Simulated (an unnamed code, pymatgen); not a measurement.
# From a powder pattern to the unit cell

Radiation: neutrons of λ = 1.909 Å. One phase. It contains Sn, Ni, S and Li. Its calculated density is 3.74 g/cm³.

The pattern is calculated, not measured: kinematic powder neutron diffraction, constant wavelength, bound coherent scattering lengths of natural elements, Lorentz factor 1/(sin² θ cos θ), nuclear scattering alone (pymatgen; no thermal factor). Listed are the 25 strongest lines between 5° and 65°, the first 20.

```tsv
2θ (°)	I
17.520	100.0
18.539	4.0
21.833	5.7
28.936	4.1
30.765	2.8
35.468	1.2
36.159	34.5
36.951	18.0
38.043	1.2
42.740	53.3
44.513	25.1
46.137	7.6
47.551	14.9
47.646	2.0
49.330	1.7
54.374	3.7
55.085	1.5
55.340	31.5
56.481	2.5
57.707	14.2
```

Q: What are the crystal system, the lattice parameters and the possible space groups?

A cell with monoclinic axes accounts for every line: 1/d² = h²a*² + k²b*² + l²c*² + 2hl a*c* cos β*. Least squares over the listed lines gives a*² = 0.028479, b*² = 0.077231, c*² = 0.025459 and 2a*c* cos β* = 0.014573 Å⁻².

```
2θ (°)  1/d² obs     hkl  1/d² calc
17.520   0.02546     001    0.02546
18.539   0.02848     100    0.02848
21.833   0.03936  1 0 -1    0.03936
28.936   0.06851     101    0.06851
30.765   0.07723     010    0.07723
35.468   0.10184     002    0.10184
36.159   0.10571     110    0.10571
36.951   0.11023  2 0 -1    0.11023
38.043   0.11659  1 1 -1    0.11660
42.740   0.14574     111    0.14574
44.513   0.15746  2 0 -2    0.15746
46.137   0.16852     201    0.16852
47.551   0.17840  1 1 -2    0.17840
47.646   0.17907     012    0.17907
49.330   0.19115     210    0.19115
54.374   0.22913     003    0.22913
55.085   0.23469  2 1 -2    0.23469
55.340   0.23670     112    0.23669
56.481   0.24575     211    0.24575
57.707   0.25561  2 0 -3    0.25561
```

Cell: a = 6.1554 Å, b = 3.5983 Å, c = 6.5102 Å, β = 105.70°; volume 138.8 Å³. Other choices of a and c in the same plane describe the same lattice.

In the true structure no condition holds for general hkl: the lattice is primitive. The space group sets no further condition on zones or rows. Absences alone leave P2, Pm and P2/m; intensities must choose among them.

The cell's mass is ρV/1.6605 = 313 u, which 1 × LiNiSnS4 (312.60 u each) matches.

The pattern was computed from this structure, LiNiSnS4, P2/m (no. 10):

```
site  atom       x    y       z
  1g    Sn     1/2    0     1/2
  1f    Ni       0  1/2     1/2
  2m     S  0.2027    0  0.7052
  2n     S  0.7667  1/2  0.7243
  1a    Li       0    0       0
```

The structure is made up (other elements in a known structure type) and was relaxed with DFT (PBE) in that symmetry; it need not be stable.

What the underlying runs cost (LiNiSnS4), all on 4 threads of Arm Neoverse V1, shared host:

| program | run | level | atoms | k-mesh | cutoff | wall time |
| --- | --- | --- | --- | --- | --- | --- |
| pymatgen | neutron powder pattern | – | – | – | – | 1.6 s |
| unnamed code | cell relaxation | PBE, spin-polarised | 7 | 5×7×5 | 420 eV | 3 min |

[Logs are printed without paths, hosts, clocks, repeated set-up lines and the standing remarks that a program may print on its own settings, such as how far it seeks lower states.]

[A formula made up here can match a known compound.]
